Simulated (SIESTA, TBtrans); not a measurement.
# Green-function transport: 1,3-diethynylbenzene between adatoms on two Au(111) faces, 3 x 3 cell

A study of how the conductance of 1,3-diethynylbenzene between adatoms on two Au(111) faces, 3 x 3 cell changes with the level of theory. The current runs along the third cell vector; the first and last atoms are layers of the leads.

Program: SIESTA 5.4.2 and TBtrans 5.4.2. Level of theory: PBE, numerical atomic orbitals (DZP), PseudoDojo norm-conserving files converted to PSML; other levels are named step by step, in the first sound run; inputs show where later runs differ. Results are calculated unless marked as measured.

### Step 1. Starting point

The cell holds 88 atoms: 74 Au, 10 C and 4 H. Cell: a = 8.846 Å, b = 8.846 Å, c = 32.083 Å, α = 90.0°, β = 90.0°, γ = 60.0°. Regions: left electrode layer, 27 atoms (27 Au); scattering region, 34 atoms (20 Au, 10 C and 4 H); right electrode layer, 27 atoms (27 Au). The structure's axis is c.

As a file:

```xyz
88
Lattice="8.8459 0.0000 0.0000 4.4230 7.6608 0.0000 0.0000 0.0000 32.0829" Properties=species:S:1:pos:R:3 pbc="T T T"
Au    0.0000    0.0000    1.2038
Au    1.4743    2.5536    1.2038
Au    2.9486    5.1072    1.2038
Au    2.9486    0.0000    1.2038
Au    4.4230    2.5536    1.2038
Au    5.8973    5.1072    1.2038
Au    5.8973    0.0000    1.2038
Au    7.3716    2.5536    1.2038
Au    8.8459    5.1072    1.2038
Au    1.4743    0.8512    3.6113
Au    2.9486    3.4048    3.6113
Au    4.4230    5.9584    3.6113
Au    4.4230    0.8512    3.6113
Au    5.8973    3.4048    3.6113
Au    7.3716    5.9584    3.6113
Au    7.3716    0.8512    3.6113
Au    8.8459    3.4048    3.6113
Au   10.3202    5.9584    3.6113
Au    2.9486    1.7024    6.0189
Au    4.4230    4.2560    6.0189
Au    5.8973    6.8096    6.0189
Au    5.8973    1.7024    6.0189
Au    7.3716    4.2560    6.0189
Au    8.8459    6.8096    6.0189
Au    8.8459    1.7024    6.0189
Au   10.3202    4.2560    6.0189
Au   11.7945    6.8096    6.0189
Au    4.4230    2.5536    8.1857
C     4.9764    2.8731   10.1440
C     5.4959    3.1731   11.1843
H     7.8012    4.5041   11.4873
C     6.1145    3.5303   12.4241
C     7.3246    4.2289   12.4252
H     8.8708    5.1216   13.6339
C     7.9295    4.5781   13.6339
C     5.5090    3.1806   13.6339
H     4.5672    2.6369   13.6339
C     7.3246    4.2289   14.8425
C     6.1145    3.5303   14.8437
H     7.8012    4.5041   15.7805
C     5.4959    3.1731   16.0835
C     4.9764    2.8731   17.1237
Au    4.4230    2.5536   19.0821
Au    1.4743    0.8512   21.2489
Au    2.9486    3.4048   21.2489
Au    4.4230    5.9584   21.2489
Au    4.4230    0.8512   21.2489
Au    5.8973    3.4048   21.2489
Au    7.3716    5.9584   21.2489
Au    7.3716    0.8512   21.2489
Au    8.8459    3.4048   21.2489
Au   10.3202    5.9584   21.2489
Au    2.9486    1.7024   23.6565
Au    4.4230    4.2560   23.6565
Au    5.8973    6.8096   23.6565
Au    5.8973    1.7024   23.6565
Au    7.3716    4.2560   23.6565
Au    8.8459    6.8096   23.6565
Au    8.8459    1.7024   23.6565
Au   10.3202    4.2560   23.6565
Au   11.7945    6.8096   23.6565
Au    0.0000    0.0000   26.0640
Au    1.4743    2.5536   26.0640
Au    2.9486    5.1072   26.0640
Au    2.9486    0.0000   26.0640
Au    4.4230    2.5536   26.0640
Au    5.8973    5.1072   26.0640
Au    5.8973    0.0000   26.0640
Au    7.3716    2.5536   26.0640
Au    8.8459    5.1072   26.0640
Au    1.4743    0.8512   28.4716
Au    2.9486    3.4048   28.4716
Au    4.4230    5.9584   28.4716
Au    4.4230    0.8512   28.4716
Au    5.8973    3.4048   28.4716
Au    7.3716    5.9584   28.4716
Au    7.3716    0.8512   28.4716
Au    8.8459    3.4048   28.4716
Au   10.3202    5.9584   28.4716
Au    2.9486    1.7024   30.8791
Au    4.4230    4.2560   30.8791
Au    5.8973    6.8096   30.8791
Au    5.8973    1.7024   30.8791
Au    7.3716    4.2560   30.8791
Au    8.8459    6.8096   30.8791
Au    8.8459    1.7024   30.8791
Au   10.3202    4.2560   30.8791
Au   11.7945    6.8096   30.8791
```

### Step 2. The electrode

First the electrode alone: a periodic run of one principal layer, saved for the self-energies. Its Fermi level is the reference for all that follows.

File ELEC.fdf:

```
SystemLabel ELEC
NumberOfAtoms 27
NumberOfSpecies 3
%block ChemicalSpeciesLabel
  1 79 Au
  2 6 C
  3 1 H
%endblock ChemicalSpeciesLabel
LatticeConstant 1.0 Ang
%block LatticeVectors
  8.845906 0.000000 0.000000
  4.422953 7.660779 0.000000
  0.000000 0.000000 7.222652
%endblock LatticeVectors
AtomicCoordinatesFormat Ang
%block AtomicCoordinatesAndAtomicSpecies
  0.000000 0.000000 1.203775 1
  1.474318 2.553593 1.203775 1
  2.948635 5.107186 1.203775 1
  2.948635 0.000000 1.203775 1
  4.422953 2.553593 1.203775 1
  5.897271 5.107186 1.203775 1
  5.897271 0.000000 1.203775 1
  7.371588 2.553593 1.203775 1
  8.845906 5.107186 1.203775 1
  1.474318 0.851198 3.611326 1
  2.948635 3.404791 3.611326 1
  4.422953 5.958384 3.611326 1
  4.422953 0.851198 3.611326 1
  5.897271 3.404791 3.611326 1
  7.371588 5.958384 3.611326 1
  7.371588 0.851198 3.611326 1
  8.845906 3.404791 3.611326 1
  10.320223 5.958384 3.611326 1
  2.948635 1.702395 6.018877 1
  4.422953 4.255988 6.018877 1
  5.897271 6.809581 6.018877 1
  5.897271 1.702395 6.018877 1
  7.371588 4.255988 6.018877 1
  8.845906 6.809581 6.018877 1
  8.845906 1.702395 6.018877 1
  10.320223 4.255988 6.018877 1
  11.794541 6.809581 6.018877 1
%endblock AtomicCoordinatesAndAtomicSpecies
XC.Functional GGA
XC.Authors PBE
PAO.BasisSize DZP
PAO.EnergyShift 0.01 Ry
PAO.SplitNorm 0.15
Mesh.Cutoff 300 Ry
ElectronicTemperature 300 K
Spin non-polarized
MaxSCFIterations 200
SCF.MustConverge true
SCF.DM.Tolerance 0.0001
SCF.H.Tolerance 0.001 eV
SCF.Mixer.Method Pulay
SCF.Mixer.Weight 0.05
SCF.Mixer.History 10
WriteMullikenPop 1
%block kgrid.MonkhorstPack
  4 0 0 0.0
  0 4 0 0.0
  0 0 14 0.0
%endblock kgrid.MonkhorstPack
Diag.ParallelOverK true
TS.HS.Save true
TS.DE.Save true
```

Command:

```sh
OMP_NUM_THREADS=1 mpirun -n 4 siesta ELEC.fdf > dzp.lead.out
```

The program printed:

```text
[set-up: chosen lines alone; mixer, timer, moment and ruler lines and repeats of a warning are left out throughout]
                           *  WELCOME TO SIESTA  *
reinit: Reading from file ELEC.fdf
reinit: System Label: ELEC
Semicore shell(s) with  8 electrons included in the valence for Au
%block PAO.Basis                 # Define Basis set
# WARNING: This information might be incomplete!
Au                    5                    # Species label, number of l-shells
 n=5   0   1                         # n, l, Nzeta
   2.437
   1.000
 n=6   0   2                         # n, l, Nzeta
   6.130      4.444
   1.000      1.000
 n=5   1   1                         # n, l, Nzeta
   2.867
   1.000
 n=6   1   1                         # n, l, Nzeta
   6.130
   1.000
 n=5   2   2                         # n, l, Nzeta
   4.668      3.122
   1.000      1.000
C                     2                    # Species label, number of l-shells
 n=2   0   2                         # n, l, Nzeta
   4.484      3.048
   1.000      1.000
 n=2   1   2 P   1                   # n, l, Nzeta, Polarization, NzetaPol
   5.436      3.692
   1.000      1.000
H                     1                    # Species label, number of l-shells
 n=1   0   2 P   1                   # n, l, Nzeta, Polarization, NzetaPol
   5.233      3.529
   1.000      1.000
%endblock PAO.Basis
siesta: System type = bulk
initatomlists: Number of atoms, orbitals, and projectors:     27   513   675
redata: Spin configuration                          = none
redata: Mesh Cutoff                                 =   300.0000 Ry
redata: Max. number of SCF Iter                     =      200
Total number of electrons:   513.000000
siesta: k-grid: Number of k-points = 124
Attempting to read DM from file... Failed...
InitMesh: MESH = 80 x 80 x 80 = 512000
InitMesh: Mesh cutoff (required, used) =   300.000   301.395 Ry
[...]
iscf     Eharris(eV)        E_KS(eV)     FreeEng(eV)     dDmax    Ef(eV) dHmax(eV)
   scf:    1  -108627.005085  -108759.407909  -108759.448964  1.796324  0.653290 11.994354
   scf:    2  -108798.777836  -108779.452378  -108779.488144  0.102115  0.378191 10.612743
   scf:    3  -108880.735139  -108849.945371  -108849.964465  0.660068 -1.448376  0.142286
   scf:    4  -108849.634711  -108849.823436  -108849.842462  0.023311 -1.532359  0.323848
   scf:    5  -108850.010333  -108849.955960  -108849.975327  0.023031 -1.576852  0.017772
   scf:    6  -108849.952146  -108849.954260  -108849.973635  0.001947 -1.564589  0.047842
   scf:    7  -108849.957882  -108849.956253  -108849.975537  0.001714 -1.565677  0.022636
   scf:    8  -108849.956871  -108849.956821  -108849.976017  0.002045 -1.568206  0.010495
mix: Pulay -- inversion failed, > SVD [rank/size] 3 / 7
   scf:    9  -108849.956893  -108849.956868  -108849.976076  0.000442 -1.566187  0.001778
   scf:   10  -108849.956864  -108849.956866  -108849.976079  0.000090 -1.566223  0.000473
SCF Convergence by DM+H criterion
max |DM_out - DM_in|         :     0.0000899296
max |H_out - H_in|      (eV) :     0.0004730189
SCF cycle converged after 10 iterations
[...]
siesta: E_KS(eV) =          -108849.9569
[...]
Max    0.017453    constrained
[...]
siesta: Final energy (eV):
siesta:  Band Struct. =  -16898.982549
siesta:       Kinetic =   31191.780470
siesta:       Hartree =   19979.681488
siesta:         Edftu =       0.000000
siesta:       Eso     =       0.000000
siesta:    Ext. field =       0.000000
siesta:         Exch. =  -18010.371969
siesta:         Corr. =   -1113.691169
siesta:     Bulk bias =       0.000000
siesta:   Exch.-corr. =  -19124.063138
siesta:  Ion-electron =  -74327.798215
siesta:       Ion-ion =  -66569.557471
siesta:       Ekinion =       0.000000
siesta: D3 dispersion =       0.000000
siesta:         Total = -108849.956866
siesta:         Fermi =      -1.566223
[...]
WARNING: BASIS_ENTHALPY and BASIS_HARRIS_ENTHALPY files are deprecated. They will be removed in future releases.
[...]
Mulliken Atomic Populations:
Atom #   charge [q] valence [e]  Species
     1    -0.000243   19.000243  Au
     2     0.000006   18.999994  Au
     3     0.000006   18.999994  Au
     4     0.000006   18.999994  Au
     5     0.000020   18.999980  Au
     6     0.000006   18.999994  Au
     7     0.000006   18.999994  Au
     8     0.000006   18.999994  Au
     9    -0.000070   19.000070  Au
    10     0.000094   18.999906  Au
    11     0.000011   18.999989  Au
    12     0.000094   18.999906  Au
    13     0.000011   18.999989  Au
    14     0.000011   18.999989  Au
    15     0.000065   18.999935  Au
    16     0.000094   18.999906  Au
    17     0.000065   18.999935  Au
    18     0.000065   18.999935  Au
    19    -0.000007   19.000007  Au
    20    -0.000007   19.000007  Au
    21    -0.000100   19.000100  Au
    22    -0.000007   19.000007  Au
    23     0.000023   18.999977  Au
    24     0.000023   18.999977  Au
    25    -0.000100   19.000100  Au
    26     0.000022   18.999978  Au
    27    -0.000100   19.000100  Au
--------------------
 Total     0.000000
[...]
Job completed
Job completed
```

It took 3 min on 4 MPI ranks of Arm Neoverse V1, shared host; peak memory 1 GiB.

Numbers from this step:

| Item | Value |
| --- | --- |
| free energy | -108849.9761 eV |
| Fermi energy | -1.566 eV |
| orbitals | 513 |
| largest coupling past the next principal layer | 0 eV |

SIESTA lists orbital radii in bohr. The longest on the lead's atoms, 6.13 bohr, is 3.24 Å, so two such orbitals overlap up to 6.49 Å; the nearest atoms of layers two apart are 9.78 Å apart. The projectors of the pseudopotentials let the Hamiltonian reach a little farther than the overlap.

The open system couples each principal layer to its neighbours alone. The stored Hamiltonian has no element past the next layer.

(Continued in part 2 of 3.)

[Logs are printed without paths, hosts, clocks, repeated set-up lines and the standing remarks that a program may print on its own settings, such as how far it seeks lower states.]

[Hosts, paths, dates, database ids (printed as entryN), source tags and the programs' standing remarks are cut or masked in the printed files.]

[The hand estimate by Mott's formula is printed only where it lies within 25 % of the full integral.]
